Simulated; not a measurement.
Records of electronic-structure calculations.

### 1T-MnSSe bilayer (like faces together) in a perpendicular field

The cell holds 6 atoms: 2 Se, 2 Mn and 2 S. Cell: a = 3.332 Å, b = 3.332 Å, c = 26.342 Å, α = 90.0°, β = 90.0°, γ = 120.0°. Regions: layer 1: 1T-MnSSe, 3 atoms (1 Se, 1 Mn and 1 S); layer 2: 1T-MnSSe, 3 atoms (1 Se, 1 Mn and 1 S). Vacuum lies along c.

```xyz
6
Lattice="3.3319 0.0000 0.0000 -1.6659 2.8855 0.0000 0.0000 0.0000 26.3417" Properties=species:S:1:pos:R:3
Se    1.6659    0.9618    9.0000
Mn    0.0000    0.0000   10.5298
S     0.0000    1.9236   11.7926
Se    0.0000    0.0000   17.3417
Mn    0.0000    1.9236   15.8163
S     1.6659    0.9618   14.5475
```

| Quantity | Value |
| --- | --- |
| method | plane-wave DFT, PBE-D4, built-in PAW (and 2 further levels or steps) |
| program | unnamed code |
| settings of one run | cutoff 420 eV, 18×18×1 k-mesh, smearing width 0.05 eV, collinear spin, 2 layers, stack 1T-MnSSe bilayer (like faces together), PAW set soft 2, starting moments -0.04 2.55 -0.02 -0.04 2.55 -0.03 μB |
| cost | 10 runs, 7.7 min in all on 4 threads of Intel Xeon Platinum 8488C (Sapphire Rapids), shared host (the runs of this entry) |
| notes | The run is spin-polarised, with a total moment of 5.36 μB a cell (absolute 5.89). The program’s warnings: dispersion switch in reach and xc potential rough in thin density. Spin-orbit coupling is left out. |
| gap without field | none |
| work function, upper face | 5.00 eV |
| equivalent conductor thickness, atoms held | 10.6 Å |
| equivalent conductor thickness, atoms relaxed | 10.6 Å |

The induced dipole equals that of a perfect conductor 10.63 Å thick, while the outer atoms lie 8.34 Å apart. There is no gap over 0.03 eV, with or without the field. For an open d or f shell that can be the fault of a semilocal functional without a Hubbard term.

[Logs are printed without paths, hosts, clocks, repeated set-up lines and the standing remarks that a program may print on its own settings, such as how far it seeks lower states.]

[Hosts, paths, dates, database ids (printed as entryN), source tags and the programs' standing remarks are cut or masked in the printed files.]

[Maps of the electrostatic potential energy from the program leave out the sawtooth potential of an applied field or a dipole correction, so their vacuum need not be flat; planar profiles and work functions include it.]
